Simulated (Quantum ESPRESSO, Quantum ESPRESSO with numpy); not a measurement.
**Band extrema and thermoelectric coefficients of LuBi (invented, zincblende type)**

Wanted: the gap, valleys, effective masses and constant-relaxation-time transport of LuBi (invented, zincblende type).

Calculated with Quantum ESPRESSO 7.5; DFT PBEsol, scalar-relativistic, plane waves, PseudoDojo norm-conserving pseudopotentials.

Most raw output is cut from this account.

## Step 1: Set-up

It takes space group F-43m (No. 216, cubic). Conventional cell: a = 7.806 Å, b = 7.806 Å, c = 7.806 Å, α = 90.00°, β = 90.00°, γ = 90.00°. Nearest to Lu lie 4 Bi at 3.38 Å. Nearest to Bi lie 4 Lu at 3.38 Å. Farther neighbours are not listed.

## Step 2: A first look on a coarse mesh

A coarse mesh with broad smearing shows cheaply whether there is a gap and how far the cell is from rest. The later settings follow from it.

probe.in

```
 &control
    calculation='scf',
    prefix='x',
    outdir='./tmp',
    pseudo_dir='./pseudo',
    tprnfor=.true.,
    tstress=.true.,
    verbosity='high',
 /
 &system
    ibrav=0,
    nat=2,
    ntyp=2,
    ecutwfc=100.0,
    occupations='smearing',
    smearing='gaussian',
    degauss=0.01,
 /
 &electrons
    conv_thr=1.0d-07,
    mixing_beta=0.7,
    electron_maxstep=100,
 /
ATOMIC_SPECIES
 Lu    174.9668  Lu.upf
 Bi    208.9804  Bi.upf
CELL_PARAMETERS angstrom
     0.000000000    3.902890000    3.902890000
     3.902890000    0.000000000    3.902890000
     3.902890000    3.902890000    0.000000000
ATOMIC_POSITIONS crystal
 Lu     0.000000000   0.000000000   0.000000000
 Bi     0.250000000   0.250000000   0.250000000
K_POINTS automatic
 4 4 4 0 0 0
```

Launch:

```sh
$ OMP_NUM_THREADS=1 mpirun -n 4 pw.x -nk 4 -in probe.in > probe.out
```

Elapsed: 15 s, on 4 MPI ranks of Arm Neoverse V1, shared host; peak memory 0.18 GiB; 60 s of CPU time.

This step gave:

```
free energy                  : -8935.1983 eV
energy per atom              : -4467.5990 eV
volume per atom              : 59.45 Å³
pressure                     : -6.415 GPa
gap on the ground-state mesh : 0.4821 eV
```

The cell starts stretched (-6.4 GPa), and the mesh shows a gap of 0.48 eV.

## Step 3: Relaxation

Gaps and masses hang on the geometry, which is therefore relaxed at this level first.

relax.in

```
 &control
    calculation='vc-relax',
    prefix='x',
    outdir='./tmp',
    pseudo_dir='./pseudo',
    tprnfor=.true.,
    tstress=.true.,
    forc_conv_thr=2.0d-05,
    etot_conv_thr=1.0d-07,
    nstep=40,
 /
 &system
    ibrav=0,
    nat=2,
    ntyp=2,
    ecutwfc=100.0,
    occupations='fixed',
    nbnd=22,
 /
 &electrons
    conv_thr=1.0d-11,
    mixing_beta=0.7,
    electron_maxstep=100,
 /
 &ions
 /
 &cell
    press_conv_thr=0.1,
 /
ATOMIC_SPECIES
 Lu    174.9668  Lu.upf
 Bi    208.9804  Bi.upf
CELL_PARAMETERS angstrom
     0.000000000    3.902890000    3.902890000
     3.902890000    0.000000000    3.902890000
     3.902890000    3.902890000    0.000000000
ATOMIC_POSITIONS crystal
 Lu     0.000000000   0.000000000   0.000000000
 Bi     0.250000000   0.250000000   0.250000000
K_POINTS automatic
 8 8 8 0 0 0
```

Launch:

```sh
$ OMP_NUM_THREADS=1 mpirun -n 4 pw.x -nk 4 -in relax.in > relax.out
```

Wall time 11 min (4 MPI ranks); peak memory 0.21 GiB; 44 min of CPU time.

The steps of the relaxation:

```csv
step,energy less that of the first step (eV),largest force (eV/Å),volume (Å³)
1,0.0000,0.0000,118.90
2,-0.1523,0.0000,115.06
3,-0.3675,0.0000,109.46
4,-0.6520,0.0000,101.39
5,-0.9566,0.0000,90.06
6,-1.0289,0.0000,77.38
7,-1.0504,0.0000,81.79
8,-1.0510,0.0000,81.21
9,-1.0510,0.0000,81.17
10,-1.0510,0.0000,81.17
11,-1.0503,0.0000,81.17
```

```csv
"conventional cell, symmetrised",before,after,change
a (Å),7.806,6.873,-11.9 %
b (Å),7.806,6.873,-11.9 %
c (Å),7.806,6.873,-11.9 %
volume (Å³/atom),59.45,40.58,-31.7 %
```

Final coordinates:

```
Lu Bi
1.0
     0.00000    3.43652    3.43652
     3.43652    0.00000    3.43652
     3.43652    3.43652    0.00000
Lu Bi
1 1
Cartesian
  0.0000 0.0000 0.0000
  1.7183 1.7183 1.7183
```

This step gave:

- free energy: -8936.2610 eV
- energy per atom: -4468.1305 eV
- volume per atom: 40.58 Å³
- pressure: 0.002 GPa
- gap on the ground-state mesh: 1.420 eV

The cell shrank by 31.7 % in volume.

## Step 4: Ground state

The self-consistent density of the unstrained cell, on which its band runs build.

scf.in

```
 &control
    calculation='scf',
    prefix='x',
    outdir='./tmp',
    pseudo_dir='./pseudo',
    tprnfor=.true.,
    tstress=.true.,
 /
 &system
    ibrav=0,
    nat=2,
    ntyp=2,
    ecutwfc=100.0,
    occupations='fixed',
    nbnd=22,
 /
 &electrons
    conv_thr=1.0d-12,
    mixing_beta=0.7,
    electron_maxstep=100,
 /
ATOMIC_SPECIES
 Lu    174.9668  Lu.upf
 Bi    208.9804  Bi.upf
CELL_PARAMETERS angstrom
     0.000000000    3.436523609    3.436523609
     3.436523609    0.000000000    3.436523609
     3.436523609    3.436523609    0.000000000
ATOMIC_POSITIONS crystal
 Lu     0.000000000   0.000000000   0.000000000
 Bi     0.250000000   0.250000000   0.250000000
K_POINTS automatic
 8 8 8 0 0 0
```

Launch:

```sh
$ OMP_NUM_THREADS=1 mpirun -n 4 pw.x -nk 4 -in scf.in > scf.out
```

Wall time 35 s (4 MPI ranks); peak memory 0.15 GiB; 2.3 min of CPU time.

At this level the gap is 1.42 eV on the k-mesh of the self-consistent run, which can miss the band edges.

## Step 5: Bands over the whole zone

Transport needs the bands over the whole zone. They are solved at fixed density on 16×16×16 points, with empty bands.

nscf.in

```
 &control
  verbosity = 'high'
    calculation='nscf',
    prefix='x',
    outdir='./tmp',
    pseudo_dir='./pseudo',
 /
 &system
  nbnd = 28
    ibrav=0,
    nat=2,
    ntyp=2,
    ecutwfc=100.0,
    occupations='fixed',
 /
 &electrons
  diago_full_acc = .true.
  diago_thr_init = 1.0d-9
    conv_thr=1.0d-12,
    mixing_beta=0.7,
    electron_maxstep=100,
 /
ATOMIC_SPECIES
 Lu    174.9668  Lu.upf
 Bi    208.9804  Bi.upf
CELL_PARAMETERS angstrom
     0.000000000    3.436523609    3.436523609
     3.436523609    0.000000000    3.436523609
     3.436523609    3.436523609    0.000000000
ATOMIC_POSITIONS crystal
 Lu     0.000000000   0.000000000   0.000000000
 Bi     0.250000000   0.250000000   0.250000000
K_POINTS automatic
 16 16 16 0 0 0
```

Launch:

```sh
$ OMP_NUM_THREADS=1 mpirun -n 4 pw.x -nk 4 -in nscf.in > nscf.out
```

It took 79 s on 4 MPI ranks; peak memory 0.09 GiB.

This step gave:

```
gap on the band mesh : 1.420 eV
```

## Step 6: Bands along a path

The levels are followed along a path through the zone.

A path through the symmetry points, for the eye.

bands.in, as its differences from nscf.in of step 5:

```diff
@@ -2,3 +2,3 @@
   verbosity = 'high'
-    calculation='nscf',
+    calculation='bands',
     prefix='x',
@@ -32,3 +32,12 @@
  Bi     0.250000000   0.250000000   0.250000000
-K_POINTS automatic
- 16 16 16 0 0 0
+K_POINTS crystal
+ 50
+   0.000000000  0.000000000  0.000000000 1
+  -0.062500000 -0.062500000  0.000000000 1
+  -0.125000000 -0.125000000  0.000000000 1
+  -0.187500000 -0.187500000  0.000000000 1
+  -0.250000000 -0.250000000  0.000000000 1
+  -0.312500000 -0.312500000  0.000000000 1
+  -0.375000000 -0.375000000  0.000000000 1
+  -0.437500000 -0.437500000  0.000000000 1
+      [... 42 more points cut here ...]
```

Launch:

```sh
$ OMP_NUM_THREADS=1 mpirun -n 4 pw.x -nk 4 -in bands.in > bands.out
```

Run time: 28 s. Hardware: 4 MPI ranks; peak memory 0.09 GiB.

The electronic bands at the labelled points (eV, zero at the Fermi or highest occupied level of the dense run; v1 is the highest filled band, c1 the lowest empty one):

```csv
point,v4,v3,v2,v1,c1,c2,c3,c4
Γ,-4.67,-0.38,-0.38,-0.38,1.81,3.07,3.07,6.76
halfway,-4.67,-1.72,-0.23,-0.23,2.12,3.31,3.97,4.66
X,-4.69,-2.35,0.00,0.00,1.42,2.36,3.58,3.80
halfway,-4.69,-2.25,-0.34,-0.01,1.50,2.60,3.44,3.93
U,-4.69,-1.98,-0.93,-0.04,1.70,3.01,3.21,4.16
jump to K,-4.69,-1.98,-0.93,-0.04,1.70,3.01,3.21,4.16
halfway,-4.67,-1.70,-0.52,-0.18,2.68,3.16,3.54,4.32
Γ,-4.67,-0.38,-0.38,-0.38,1.81,3.07,3.07,6.76
halfway,-4.67,-1.57,-0.26,-0.26,2.94,2.94,3.52,4.17
L,-4.68,-2.23,-0.18,-0.18,2.62,3.29,3.29,4.29
halfway,-4.68,-1.98,-0.85,-0.12,2.17,3.11,3.20,4.43
W,-4.69,-1.75,-1.20,-0.17,1.69,3.08,3.26,3.93
halfway,-4.69,-2.15,-0.55,-0.09,1.56,2.75,3.41,3.86
X,-4.69,-2.35,0.00,0.00,1.42,2.36,3.58,3.80
```

On this path the gap is direct, 1.42 eV, with the valence top at X and the conduction bottom at X.

## Step 7: Effective masses

The curvature is taken from levels at small steps around each extremum, in 13 directions and at two step lengths.

Changes to bands.in since step 6:

```diff
@@ -33,11 +33,11 @@
 K_POINTS crystal
- 50
-   0.000000000  0.000000000  0.000000000 1
-  -0.062500000 -0.062500000  0.000000000 1
-  -0.125000000 -0.125000000  0.000000000 1
-  -0.187500000 -0.187500000  0.000000000 1
-  -0.250000000 -0.250000000  0.000000000 1
-  -0.312500000 -0.312500000  0.000000000 1
-  -0.375000000 -0.375000000  0.000000000 1
-  -0.437500000 -0.437500000  0.000000000 1
-      [... 42 more points cut here ...]
+ 159
+   0.000000000 -0.500000000 -0.500000000 1
+   0.000000000 -0.478122411 -0.478122411 1
+   0.021877589 -0.500000000 -0.478122411 1
+   0.021877589 -0.478122411 -0.500000000 1
+   0.015469791 -0.484530209 -0.469060417 1
+  -0.015469791 -0.484530209 -0.500000000 1
+   0.015469791 -0.469060417 -0.484530209 1
+  -0.015469791 -0.500000000 -0.484530209 1
+      [... 151 more points cut here ...]
```

Wall time 99 s (4 MPI ranks); peak memory 0.09 GiB.

This step gave:

```yaml
gap: 1.420 eV
least_direct_gap_at_the_extrema: 1.420 eV
```

Principal masses from central differences at 0.008 and 0.03 1/Å; none where several bands meet, where no mass tensor could be fitted or where the gap at the point is too small for a parabola; 0.04 and 0.08 1/Å away from Γ, extrapolated to zero step, since the plane-wave count jumps with k. Band extrema:

```csv
band,point,k1,k2,k3,valleys in the zone,degeneracy,E - E_VBM (eV),direct gap there (eV),m1 (m_e),m2 (m_e),m3 (m_e),DOS mass of one valley (m_e),conductivity mass (m_e),non-parabolicity (1/eV)
conduction,X,0,-0.5,-0.5,3,1,1.42,1.42,1.06,1.08,1.08,1.07,1.07,-
conduction,Γ,0,0,0,1,1,1.808,2.186,0.172,0.172,0.172,0.172,0.172,-
valence,X,0,-0.5,-0.5,3,2,0,1.42,-,-,-,-,-,-
```

Cartesian directions of the cell. Directional masses, by row:

```csv
band,point,branch from the edge,offset from the edge (eV),m along 100 (m_e),m along 010 (m_e),m along 001 (m_e),m along 110 (m_e),m along 101 (m_e),m along 011 (m_e),m along 111 (m_e)
conduction,X,1,0,1.06,1.08,1.08,1.07,1.07,1.08,1.07
conduction,Γ,1,0,0.172,0.172,0.172,0.172,0.172,0.172,0.172
valence,X,1,0,2.18,1.59,1.59,1.84,1.84,9.12,4.43
valence,X,2,0,2.18,0.27,0.27,0.481,0.481,0.237,0.337
```

The band alignment (eV, zero at the valence-band maximum):

```csv
,energy (eV)
conduction X,1.42
conduction Γ,1.81
valence X,0.00
valence X,0.00
```

The refined gap is 1.420 eV, within a few meV of the value on the ground-state mesh. Spin–orbit coupling is left out, and with these heavy atoms it can move the edges and change the masses.

## Step 8: Transport from the interpolated bands

Boltzmann transport with one relaxation time: doping only moves the chemical potential, and τ drops out of the Seebeck and Hall coefficients.

This step: DFT PBEsol, scalar-relativistic, plane waves, PseudoDojo norm-conserving pseudopotentials (Quantum ESPRESSO with numpy post-processing).

This step gave:

* hole density-of-states mass at 300 K: 9.71 m_e, all valleys
* electron density-of-states mass at 300 K: 2.23 m_e, all valleys; rough where light
* gap used: 1.420 eV

Rigid bands, constant relaxation time; rows that the mesh does not resolve are left out; x, y and z agree. Transport, by row, the first 40 of 48 rows:

```csv
T (K),"doping (cm^-3, + holes)",mu - E_VBM (eV),S x (uV/K),sigma/tau x (1/(Ω m s)),kappa_e/tau x (W/(m K s)),S² sigma/tau x (W/(m K² s)),"R_H, B along z (cm³/C)",Lorenz number (1e-8 V²/K²),conductivity mass (m_e),minority/majority carriers,mean S with tau ~ 1/DOS (uV/K)
300,-1.00e21,1.572,-70.6,2.52e19,1.74e14,1.26e11,-0.00547,2.3,1.12,3.00e-27,-36.7
300,-3.00e20,1.483,-133.2,7.82e18,4.89e13,1.39e11,-0.0195,2.08,1.08,3.10e-25,-94.4
300,-1.00e20,1.435,-212.3,2.62e18,1.54e13,1.18e11,-0.0596,1.96,1.08,5.90e-24,-168.7
300,-3.00e19,1.397,-309.9,7.85e17,4.49e12,7.54e10,-0.2,1.9,1.08,8.60e-23,-262.9
300,-1.00e19,1.367,-402.7,2.62e17,1.48e12,4.25e10,-0.601,1.89,1.08,8.40e-22,-354.5
300,-3.00e18,1.335,-505.8,7.86e16,4.44e11,2.01e10,-2,1.88,1.08,9.60e-21,-457.1
300,-1.00e18,1.306,-600.3,2.62e16,1.48e11,9.44e9,-6.01,1.88,1.08,8.70e-20,-551.4
300,-1.00e17,1.246,-798.6,2.62e15,1.48e10,1.67e9,-60.1,1.88,1.08,8.70e-18,-749.7
300,1.00e17,0.231,967.4,1.09e15,4.55e9,1.02e9,109,1.4,2.59,8.70e-18,900
300,1.00e18,0.1715,769,1.09e16,4.55e10,6.43e9,10.9,1.4,2.59,8.70e-20,701.6
300,3.00e18,0.143,674.4,3.26e16,1.36e11,1.48e10,3.64,1.4,2.59,9.70e-21,607
300,1.00e19,0.1119,570.7,1.08e17,4.55e11,3.53e10,1.09,1.4,2.6,8.70e-22,503.3
300,3.00e19,0.0833,476.4,3.25e17,1.36e12,7.37e10,0.365,1.4,2.6,9.60e-23,408.9
300,1.00e20,0.0515,373.6,1.07e18,4.51e12,1.50e11,0.11,1.4,2.63,8.40e-24,306.2
300,3.00e20,0.0214,281.6,3.13e18,1.33e13,2.48e11,0.0377,1.42,2.7,8.80e-25,214.5
300,1.00e21,-0.0152,186.4,9.50e18,4.16e13,3.30e11,0.0123,1.46,2.97,6.40e-26,120.3
600,-1.00e21,1.553,-130.1,2.43e19,3.02e14,4.12e11,-0.00521,2.07,1.16,2.60e-13,-82.7
600,-3.00e20,1.45,-213.4,7.55e18,8.90e13,3.44e11,-0.0185,1.96,1.12,6.30e-12,-160.7
600,-1.00e20,1.38,-301.4,2.54e18,2.92e13,2.31e11,-0.0564,1.92,1.11,7.30e-11,-246.9
600,-3.00e19,1.313,-402.7,7.64e17,8.69e12,1.24e11,-0.189,1.9,1.11,8.90e-10,-347.4
600,-1.00e19,1.255,-496.7,2.55e17,2.89e12,6.28e10,-0.568,1.89,1.11,8.30e-9,-441.2
600,-3.00e18,1.192,-600.2,7.64e16,8.66e11,2.75e10,-1.89,1.89,1.11,9.30e-8,-544.6
600,-1.00e18,1.135,-694.8,2.55e16,2.89e11,1.23e10,-5.68,1.89,1.11,8.40e-7,-639.2
600,-1.00e17,1.016,-893.1,2.55e15,2.91e10,2.03e9,-56.8,1.9,1.11,8.40e-5,-837.5
600,1.00e17,0.5306,1059,6.42e14,6.28e9,7.21e8,191,1.63,4.39,8.40e-5,1018
600,1.00e18,0.4115,861.9,6.42e15,5.31e10,4.77e9,19.1,1.38,4.39,8.40e-7,827.5
600,3.00e18,0.3547,767.3,1.92e16,1.59e11,1.13e10,6.36,1.38,4.39,9.30e-8,732.9
600,1.00e19,0.2924,663.5,6.41e16,5.30e11,2.82e10,1.91,1.38,4.39,8.40e-9,629.2
600,3.00e19,0.2355,568.9,1.92e17,1.59e12,6.22e10,0.637,1.38,4.4,9.30e-10,534.8
600,1.00e20,0.1729,465.5,6.38e17,5.30e12,1.38e11,0.192,1.38,4.42,8.30e-11,431.8
600,3.00e20,0.1152,371.6,1.89e18,1.58e13,2.61e11,0.0649,1.4,4.47,9.10e-12,339.3
600,1.00e21,0.0496,270.7,6.04e18,5.23e13,4.42e11,0.0204,1.44,4.67,7.70e-13,243.4
900,-1.00e21,1.524,-171.5,2.34e19,3.90e14,6.90e11,-0.00491,1.85,1.2,1.60e-8,-127.4
900,-3.00e20,1.398,-264.2,7.24e18,1.18e14,5.05e11,-0.0173,1.81,1.17,2.70e-7,-212
900,-1.00e20,1.303,-355.3,2.43e18,3.92e13,3.07e11,-0.0528,1.79,1.16,2.70e-6,-300.9
900,-3.00e19,1.206,-457.7,7.32e17,1.18e13,1.53e11,-0.177,1.79,1.15,3.20e-5,-402.6
900,-1.00e19,1.12,-551.9,2.44e17,3.97e12,7.44e10,-0.532,1.81,1.15,2.90e-4,-496.7
900,-3.00e18,1.026,-654,7.36e16,1.35e12,3.15e10,-1.77,2.04,1.15,0.0032,-599.8
900,-1.00e18,0.9429,-736.5,2.53e16,9.11e11,1.37e10,-5.09,4,1.15,0.027,-690.9
900,-1.00e17,0.8259,-669.3,6.22e15,2.15e12,2.79e9,-16.5,38.5,-,0.56,-790.5
```

Mean of the diagonal. Seebeck coefficient against p-type doping:

```csv
p-type doping (cm^-3),300 K (μV/K),600 K (μV/K),900 K (μV/K)
1.0e17,967,1059,-389
1.0e18,769,862,684
3.0e18,674,767,789
1.0e19,571,664,713
3.0e19,476,569,620
1.0e20,374,466,517
3.0e20,282,372,423
1.0e21,186,271,321
```

The density of states has structure finer than the step of the table below, so its rows give means over 0.2 eV, whole bins alone (the curve runs from -1.5 to 2.92 eV). Peaks (eV: height): -0.12: 20.0.

Density of states against energy, zero at the valence-band maximum; means over each step:

energy (eV), density of states (states/eV/cell) and a bar:
```
     -1.4        0.3 #
     -1.2        0.8 ###
     -1.0        1.5 #####
     -0.8        1.7 ######
     -0.6        1.9 #######
     -0.4        3.6 #############
     -0.2        8.5 ##############################
      0.0        2.3 ########
      0.2        0.0 
      0.4        0.0 
      0.6        0.0 
      0.8        0.0 
      1.0        0.0 
      1.2        0.0 
      1.4        0.1 
      1.6        1.0 ####
      1.8        1.6 ######
      2.0        1.4 #####
      2.2        1.4 #####
      2.4        1.5 #####
      2.6        2.1 #######
      2.8        3.1 ###########
```

Settings: bands on 16×16×16 points, 940 star functions (5 a point), sums on 99×99×99; no shift of the gap.

The thermal density-of-states mass of electrons, 2.2 mₑ, agrees with 2.2 mₑ from the curvature and the valley count.

## Step 9: Results

```yaml
gap: 1.420 eV, direct
valence_band_maximum: X
conduction_band_minimum: X
electron_masses_m: 1.06, 1.08, 1.08
electron_valleys: 3
hole_valleys: 3
hole_masses_along_100_from_the_top_branch_down_m: 2.18, 2.18
hole_masses_along_111_from_the_top_branch_down_m: 4.43, 0.337
seebeck_coefficient_at_300_k_n_type_1e19_cm_minus3_x_y_z: -403, -403, -403 µV/K
seebeck_coefficient_at_300_k_p_type_1e19_cm_minus3_x_y_z: 571, 571, 571 µV/K
```

LuBi (invented, zincblende type) has a direct gap of 1.42 eV at this level, from X to X, with conductivity masses of 1.1 mₑ (from the curvature) for electrons and 2.6 mₑ (thermal average) for holes. The conduction valley is nearly isotropic. The valence top is 2-fold degenerate, so holes have several branches whose masses depend on direction. At 1e20 cm⁻³ and 300 K the power factor over τ is larger for holes, by a factor of 1.3; equal relaxation times are assumed, which favours heavy bands. At low doping and high temperature, carriers excited across this gap cut the Seebeck coefficient and raise the Lorenz number. Between 1e17 and 1e18 cm⁻³ the Seebeck coefficient of holes falls by 198 µV/K, the (k/e) ln 10 = 198 µV/K a decade of a non-degenerate gas. At 300 K and 1e18 cm⁻³ the holes give a Lorenz number of 1.40e-8 V²/K², against 1.86e-8 for one parabolic band: bands that are flat along one direction or narrow against kT pull it down (1.49e-8 in two dimensions). Semilocal functionals usually give gaps that are too small, and light masses that are too light along with them. Spin–orbit coupling is left out, which can shift and split bands of the heavier elements. The structure was built on a prototype and is not known to exist; its stability against other structures was not tested.

[Launcher and loader lines and one remark on files are left out of these logs.]

[Logs are printed without paths, hosts, clocks, repeated set-up lines and the standing remarks that a program may print on its own settings, such as how far it seeks lower states.]

[Hosts, paths, dates, database ids (printed as entryN), source tags and the programs' standing remarks are cut or masked in the printed files.]
